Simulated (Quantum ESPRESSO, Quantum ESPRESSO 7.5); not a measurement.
# HfO2(111): a series in the number of trilayers

Wanted: a table for HfO2(111) against the number of trilayers, and what can be fitted to it.

Program: Quantum ESPRESSO 7.5. Level of theory: plane-wave DFT, PBE, GBRV ultrasoft pseudopotentials. Results are calculated unless marked as measured.

### Step 1. The structure

It takes space group Fm-3m (No. 225, cubic). Conventional cell: a = 5.070 Å, b = 5.070 Å, c = 5.070 Å, α = 90.00°, β = 90.00°, γ = 90.00°. Nearest to Hf lie 8 O at 2.20 Å. Nearest to O lie 4 Hf at 2.20 Å. Farther neighbours and most contacts between anions are not listed.

Set-up: Free-standing symmetric slabs with 16 Å of vacuum in the starting cell; all atoms relax without a field to tight forces. A sawtooth field of 0.1 V/Å with dipole correction is then applied with the ions held (f1) and with the ions free (r1). Fixed occupations. The slabs take the lattice constants of the bulk relaxed by the same program.

Members 4 and 5 took the same steps and show in the table alone.

### Step 2. Relaxing cell and ions of the reference

The bulk crystal is relaxed in cell and atoms; the members are built on its lattice constants.

The input, ref.vc.in:

```
&control
  prefix = 'ref.vc'
  outdir = './out'
  pseudo_dir = './pseudo'
  nstep = 40
  forc_conv_thr = 0.0003
  calculation = 'vc-relax'
/
&system
  ibrav = 0
  nat = 9
  ntyp = 2
  ecutwfc = 50
  ecutrho = 250
  occupations = 'smearing'
  smearing = 'fd'
  degauss = 0.002
/
&electrons
  conv_thr = 1e-09
  mixing_beta = 0.4
  electron_maxstep = 120
/
&ions
/
&cell
  press_conv_thr = 0.3
/
ATOMIC_SPECIES
  Hf  178.4900  hf_pbe_v1.uspp.F.UPF
  O   15.9990  o_pbe_v1.2.uspp.F.UPF
CELL_PARAMETERS angstrom
  3.58503138061580 0.00000000000000 0.00000000000000
  -1.79251569030790 3.10472824897768 0.00000000000000
  0.00000000000000 0.00000000000000 8.78149759437421
ATOMIC_POSITIONS crystal
  Hf  0.000000000000 0.000000000000 0.000000000000
  O   0.333333333333 0.666666666667 0.083333333333
  O   0.666666666667 0.333333333333 0.916666666667
  Hf  0.333333333333 0.666666666667 0.333333333333
  O   0.666666666667 0.333333333333 0.416666666667
  O   0.000000000000 0.000000000000 0.250000000000
  Hf  0.666666666667 0.333333333333 0.666666666667
  O   0.000000000000 0.000000000000 0.750000000000
  O   0.333333333333 0.666666666667 0.583333333333
K_POINTS automatic
  7 7 3 0 0 0
```

Started as:

```sh
OMP_NUM_THREADS=1 mpirun -n 8 pw.x -nk 8 -in ref.vc.in > ref.vc.out
```

The program printed:

```text
Program PWSCF v.7.5 starts
[citation notice left out]

     Parallel version (MPI & OpenMP), running on       8 processor cores
     Number of MPI processes:                 8
     Threads/MPI process:                     1

     MPI processes distributed on     1 nodes
[...]
Current dimensions of program PWSCF are:
     Max number of different atomic species (ntypx) = 10
     Max number of k-points (npk) =  40000
     Max angular momentum in pseudopotentials (lmaxx) =  4
     Found identity + (  0.3333 -0.3333  0.3333) symmetry
     This is a supercell, fractional translations are disabled
     Message from routine setup:
     using ibrav=0 with symmetry is DISCOURAGED, use correct ibrav instead

     K-points division:     npool     =       8
     Subspace diagonalization in iterative solution of the eigenvalue problem:
     a serial algorithm will be used

     G-vector sticks info
     --------------------
     sticks:   dense  smooth     PW     G-vecs:    dense   smooth      PW
     Sum         793     637    187                43967    31527    4907

     Using Slab Decomposition

     bravais-lattice index     =            0
     lattice parameter (alat)  =       6.7747  a.u.
     unit-cell volume          =     659.6017 (a.u.)^3
     number of atoms/cell      =            9
     number of atomic types    =            2
     number of electrons       =        72.00
     number of Kohn-Sham states=           43
     kinetic-energy cutoff     =      50.0000  Ry
     charge density cutoff     =     250.0000  Ry
     scf convergence threshold =      1.0E-09
     mixing beta               =       0.4000
     number of iterations used =            8  plain     mixing
     energy convergence thresh.=      1.0E-04
     force convergence thresh. =      3.0E-04
     press convergence thresh. =      3.0E-01
     Exchange-correlation= SLA  PW   PBE  PBE
                           (   1   4   3   4   0   0   0)
     nstep                     =           40

     celldm(1)=   6.774727  celldm(2)=   0.000000  celldm(3)=   0.000000
     celldm(4)=   0.000000  celldm(5)=   0.000000  celldm(6)=   0.000000

     crystal axes: (cart. coord. in units of alat)
               a(1) = (   1.000000   0.000000   0.000000 )
               a(2) = (  -0.500000   0.866025   0.000000 )
               a(3) = (   0.000000   0.000000   2.449490 )

     reciprocal axes: (cart. coord. in units 2 pi/alat)
               b(1) = (  1.000000  0.577350 -0.000000 )
               b(2) = (  0.000000  1.154701  0.000000 )
               b(3) = (  0.000000 -0.000000  0.408248 )

     PseudoPot. # 1 for Hf read from file:
     ./pseudo/hf_pbe_v1.uspp.F.UPF
     Pseudo is Ultrasoft + core correction, Zval = 12.0
     Generated by new atomic code, or converted to UPF format
     Using radial grid of  921 points,  8 beta functions with:
                l(1) =   0
                l(2) =   0
                l(3) =   0
                l(4) =   1
                l(5) =   1
                l(6) =   2
                l(7) =   2
                l(8) =   3
     Q(r) pseudized with  6 coefficients,  rinner =    1.200   1.200   1.200
                                                       1.200   1.200   1.200
                                                       1.200

     PseudoPot. # 2 for O  read from file:
     ./pseudo/o_pbe_v1.2.uspp.F.UPF
     Pseudo is Ultrasoft + core correction, Zval =  6.0
     Generated by new atomic code, or converted to UPF format
     Using radial grid of  737 points,  5 beta functions with:
                l(1) =   0
                l(2) =   0
                l(3) =   1
                l(4) =   1
                l(5) =   2
     Q(r) pseudized with  8 coefficients,  rinner =    0.900   0.900   0.900
                                                       0.900   0.900

     atomic species   valence    mass     pseudopotential
     Hf               12.00   178.49000     Hf( 1.00)
     O                 6.00    15.99900     O ( 1.00)

     12 Sym. Ops., with inversion, found

   Cartesian axes

     site n.     atom                  positions (alat units)
         1        Hf     tau(   1) = (   0.0000000   0.0000000   0.0000000  )
         2        O      tau(   2) = (  -0.0000000   0.5773503   0.2041241  )
         3        O      tau(   3) = (   0.5000000   0.2886751   2.2453656  )
         4        Hf     tau(   4) = (  -0.0000000   0.5773503   0.8164966  )
         5        O      tau(   5) = (   0.5000000   0.2886751   1.0206207  )
         6        O      tau(   6) = (   0.0000000   0.0000000   0.6123724  )
         7        Hf     tau(   7) = (   0.5000000   0.2886751   1.6329932  )
         8        O      tau(   8) = (   0.0000000   0.0000000   1.8371173  )
         9        O      tau(   9) = (  -0.0000000   0.5773503   1.4288690  )

     number of k points=    20  Fermi-Dirac smearing, width (Ry)=  0.0020
                       cart. coord. in units 2pi/alat
        k(    1) = (   0.0000000   0.0000000   0.0000000), wk =   0.0136054
        k(    2) = (   0.0000000   0.0000000   0.1360828), wk =   0.0272109
        k(    3) = (   0.0000000   0.1649572   0.0000000), wk =   0.0816327
        k(    4) = (   0.0000000   0.1649572   0.1360828), wk =   0.0816327
        k(    5) = (   0.0000000   0.3299144   0.0000000), wk =   0.0816327
        k(    6) = (   0.0000000   0.3299144   0.1360828), wk =   0.0816327
        k(    7) = (   0.0000000   0.4948717   0.0000000), wk =   0.0816327
        k(    8) = (   0.0000000   0.4948717   0.1360828), wk =   0.0816327
        k(    9) = (   0.1428571   0.2474358   0.0000000), wk =   0.0816327
        k(   10) = (   0.1428571   0.2474358   0.1360828), wk =   0.1632653
[...]
k(   20) = (  -0.1428571   0.4123930  -0.1360828), wk =   0.1632653

     Dense  grid:    43967 G-vectors     FFT dimensions: (  36,  36,  90)

     Smooth grid:    31527 G-vectors     FFT dimensions: (  32,  32,  75)

     Estimated max dynamical RAM per process >      93.69 MB

     Estimated total dynamical RAM >     674.36 MB

     Check: negative core charge=   -0.000004

     Initial potential from superposition of free atoms

     starting charge      66.0000, renormalised to      72.0000

     negative rho (up, down):  3.596E-01 0.000E+00
     Starting wfcs are   63 randomized atomic wfcs

     total cpu time spent up to now is        2.4 secs

     per-process dynamical memory:    65.1 Mb

     Self-consistent Calculation

     iteration #  1     ecut=    50.00 Ry     beta= 0.40
     Davidson diagonalization with overlap
[...]
2        O      tau(   2) = (  -0.0000000   0.5789576   0.2046901  )
         3        O      tau(   3) = (   0.5013920   0.2894788   2.2516098  )
         4        Hf     tau(   4) = (  -0.0000000   0.5789576   0.8187666  )
         5        O      tau(   5) = (   0.5013920   0.2894788   1.0234567  )
         6        O      tau(   6) = (   0.0000000   0.0000000   0.6140765  )
         7        Hf     tau(   7) = (   0.5013920   0.2894788   1.6375333  )
         8        O      tau(   8) = (  -0.0000000  -0.0000000   1.8422233  )
         9        O      tau(   9) = (  -0.0000000   0.5789576   1.4328432  )

     number of k points=    20  Fermi-Dirac smearing, width (Ry)=  0.0020
                       cart. coord. in units 2pi/alat
        k(    1) = (   0.0000000   0.0000000   0.0000000), wk =   0.0136054
        k(    2) = (   0.0000000  -0.0000000   0.1357055), wk =   0.0272109
        k(    3) = (   0.0000000   0.1644993  -0.0000000), wk =   0.0816327
        k(    4) = (   0.0000000   0.1644993   0.1357055), wk =   0.0816327
        k(    5) = (   0.0000000   0.3289985  -0.0000000), wk =   0.0816327
        k(    6) = (   0.0000000   0.3289985   0.1357055), wk =   0.0816327
        k(    7) = (   0.0000000   0.4934978  -0.0000000), wk =   0.0816327
        k(    8) = (   0.0000000   0.4934978   0.1357055), wk =   0.0816327
        k(    9) = (   0.1424605   0.2467489  -0.0000000), wk =   0.0816327
        k(   10) = (   0.1424605   0.2467489   0.1357055), wk =   0.1632653
[...]
k(   20) = (  -0.1424605   0.4112482  -0.1357055), wk =   0.1632653

     Dense  grid:    44471 G-vectors     FFT dimensions: (  36,  36,  90)

     Smooth grid:    31863 G-vectors     FFT dimensions: (  32,  32,  75)

     Estimated max dynamical RAM per process >      95.14 MB

     Estimated total dynamical RAM >     685.12 MB

     Check: negative core charge=   -0.000004

     Initial potential from superposition of free atoms

     starting charge      66.0000, renormalised to      72.0000

     negative rho (up, down):  3.592E-01 0.000E+00
     Starting wfcs are   63 randomized atomic wfcs

     total cpu time spent up to now is       79.8 secs

     per-process dynamical memory:    89.4 Mb

     Self-consistent Calculation

     iteration #  1     ecut=    50.00 Ry     beta= 0.40
     Davidson diagonalization with overlap
     ethr =  1.00E-06,  avg # of iterations = 14.1

     negative rho (up, down):  3.475E-01 0.000E+00

     total cpu time spent up to now is       84.8 secs

     total energy              =    -671.83801837 Ry
     estimated scf accuracy    <       3.36332439 Ry

[...]
iteration # 15     ecut=    50.00 Ry     beta= 0.40
[...]
negative rho (up, down):  3.564E-01 0.000E+00

[...]
End of self-consistent calculation

          k = 0.0000 0.0000 0.0000 (  4015 PWs)   bands (ev):

   -48.7997 -48.7896 -48.7896 -17.6169 -17.6169 -17.3314 -17.3314 -17.3314
   -17.3314 -17.2947 -17.2947 -17.2947  -6.3146  -5.3178  -5.3178  -3.9878
    -3.9878  -3.3124   7.0319   7.0319   7.0319   7.8128   7.8128   7.8128
     7.8128   9.0329   9.0329   9.8120   9.8120  10.6678  10.6678  10.6678
    10.6678  11.7168  11.7168  11.7168  16.2338  16.2338  17.0310  17.0310
    17.0310  17.0310  18.1252

          k = 0.0000-0.0000 0.1357 (  3986 PWs)   bands (ev):

   -48.7981 -48.7941 -48.7866 -17.7050 -17.4766 -17.3474 -17.3421 -17.3421
   -17.3150 -17.3150 -17.3005 -17.3005  -6.1518  -5.7436  -5.1182  -4.0291
    -3.7489  -3.4484   7.1510   7.1510   7.3603   7.4591   7.4591   8.0334
     8.0334   8.1674   9.3531   9.5496  10.5150  10.5150  10.5659  11.0341
    11.0341  11.3483  11.4908  11.4908  16.4638  16.4638  16.8654  16.8654
    16.9682  16.9682  18.6226

          k = 0.0000 0.1645-0.0000 (  3971 PWs)   bands (ev):

   -48.7974 -48.7883 -48.7882 -17.6147 -17.6059 -17.3951 -17.3686 -17.3669
   -17.3532 -17.3322 -17.3065 -17.3034  -6.0783  -5.1405  -5.1227  -4.1038
    -4.0906  -3.5069   7.1877   7.2036   7.5282   7.5347   7.7775   7.8887
     8.1961   8.6979   9.1903   9.5894   9.6869   9.9914  10.9326  10.9339
    11.0861  11.4773  11.5117  11.5698  16.4752  16.6070  16.7620  17.0239
    17.0695  17.3803  18.8214

          k = 0.0000 0.1645 0.1357 (  3984 PWs)   bands (ev):

   -48.7960 -48.7923 -48.7855 -17.6783 -17.5013 -17.4101 -17.4073 -17.3491
   -17.3396 -17.3385 -17.3183 -17.3043  -5.9332  -5.5295  -4.9475  -4.1224
    -3.8934  -3.6168   7.2565   7.3472   7.5486   7.5612   7.6530   7.8206
     8.3642   8.7349   8.7730   9.1650  10.1031  10.2080  10.7495  11.0240
    11.1037  11.4031  11.5025  11.6281  16.5865  16.8015  16.8217  16.8295
    16.9818  17.2790  19.1346

          k = 0.0000 0.3290-0.0000 (  3971 PWs)   bands (ev):

   -48.7920 -48.7856 -48.7848 -17.6558 -17.6061 -17.5247 -17.4810 -17.4187
   -17.3870 -17.3483 -17.3334 -17.3315  -5.5165  -4.8361  -4.6611  -4.3585
    -4.2314  -3.8955   6.9376   7.3929   7.5723   7.6111   8.2900   8.3231
     8.5622   8.7225   8.7735   9.5195   9.5523  10.4249  10.9940  11.0814
    11.0907  11.1420  11.2783  11.5721  16.6784  16.6841  16.8626  17.0534
    17.4218  17.5940  19.4847

          k = 0.0000 0.3290 0.1357 (  3971 PWs)   bands (ev):

   -48.7912 -48.7878 -48.7834 -17.6064 -17.5990 -17.5666 -17.5426 -17.3756
   -17.3743 -17.3701 -17.3275 -17.3243  -5.4606  -4.9936  -4.6276  -4.2824
    -4.2146  -3.9197   7.1239   7.4930   7.6665   7.7036   7.9733   7.9797
     8.2093   8.7348   9.0463   9.6089  10.0553  10.1166  10.7107  10.8709
    11.0395  11.4911  11.4943  11.5464  16.7048  16.7250  16.9774  17.0370
    17.2021  17.6674  19.2849

[...]
the Fermi energy is    15.5913 ev

!    total energy              =    -672.09398711 Ry
     estimated scf accuracy    <          7.3E-13 Ry
     smearing contrib. (-TS)   =      -0.00000000 Ry
     internal energy E=F+TS    =    -672.09398711 Ry

     The total energy is F=E-TS. E is the sum of the following terms:
     one-electron contribution =     -77.94296716 Ry
     hartree contribution      =      83.36072851 Ry
     xc contribution           =    -271.66046154 Ry
     ewald contribution        =    -405.85128692 Ry

     convergence has been achieved in  15 iterations

     negative rho (up, down):  3.564E-01 0.000E+00

     Forces acting on atoms (cartesian axes, Ry/au):

     atom    1 type  1   force =     0.00000000    0.00000000    0.00000000
     atom    2 type  2   force =    -0.00000000   -0.00000000   -0.00000400
     atom    3 type  2   force =     0.00000000   -0.00000000    0.00000400
     atom    4 type  1   force =     0.00000000   -0.00000000    0.00000018
     atom    5 type  2   force =    -0.00000000    0.00000000   -0.00000405
     atom    6 type  2   force =     0.00000000    0.00000000    0.00000396
     atom    7 type  1   force =    -0.00000000    0.00000000   -0.00000018
     atom    8 type  2   force =    -0.00000000   -0.00000000   -0.00000396
     atom    9 type  2   force =     0.00000000   -0.00000000    0.00000405

     Total force =     0.000010     Total SCF correction =     0.000000

     Computing stress (Cartesian axis) and pressure

     negative rho (up, down):  3.564E-01 0.000E+00
          total   stress  (Ry/bohr**3)                   (kbar)     P=       -0.32
  -0.00000215   0.00000000  -0.00000000           -0.32        0.00       -0.00
  -0.00000000  -0.00000215  -0.00000000           -0.00       -0.32       -0.00
  -0.00000000   0.00000000  -0.00000228           -0.00        0.00       -0.34

[...]
=------------------------------------------------------------------------------=
   JOB DONE.
=------------------------------------------------------------------------------=
[...]
```

It took 2 min on 8 MPI ranks of Arm Neoverse N1, shared host; peak memory 1 GiB; 15 min of CPU time.

Step by step:

| step | energy less that of the first step (eV) | largest force (eV/Å) | volume (Å³) |
| --- | --- | --- | --- |
| 1 | 0.0000 | 0.0002 | 97.74 |
| 2 | -0.0049 | 0.0001 | 98.79 |
| 3 | -0.0053 | 0.0001 | 98.56 |
| 4 | -0.0057 | 0.0001 | 98.56 |

| conventional cell, symmetrised | before | after | change |
| --- | --- | --- | --- |
| a (Å) | 5.070 | 5.084 | +0.3 % |
| b (Å) | 5.070 | 5.084 | +0.3 % |
| c (Å) | 5.070 | 5.084 | +0.3 % |
| volume (Å³/atom) | 10.86 | 10.95 | +0.8 % |

 The last row is no step: it is a fresh SCF in the final cell with a new plane-wave basis, -0 meV from the row before.

Read from the output:

| Property | Result |
| --- | --- |
| free energy | -9144.3045 eV |
| Fermi energy | 15.59 eV |

(Continued in part 2 of 11.)

[Logs are printed without paths, hosts, clocks, repeated set-up lines and the standing remarks that a program may print on its own settings, such as how far it seeks lower states.]

[Hosts, paths, dates, database ids (printed as entryN), source tags and the programs' standing remarks are cut or masked in the printed files.]

[Maps of the electrostatic potential energy from the unnamed code leave out the sawtooth potential of an applied field or a dipole correction, so their vacuum need not be flat; planar profiles and work functions include it.]
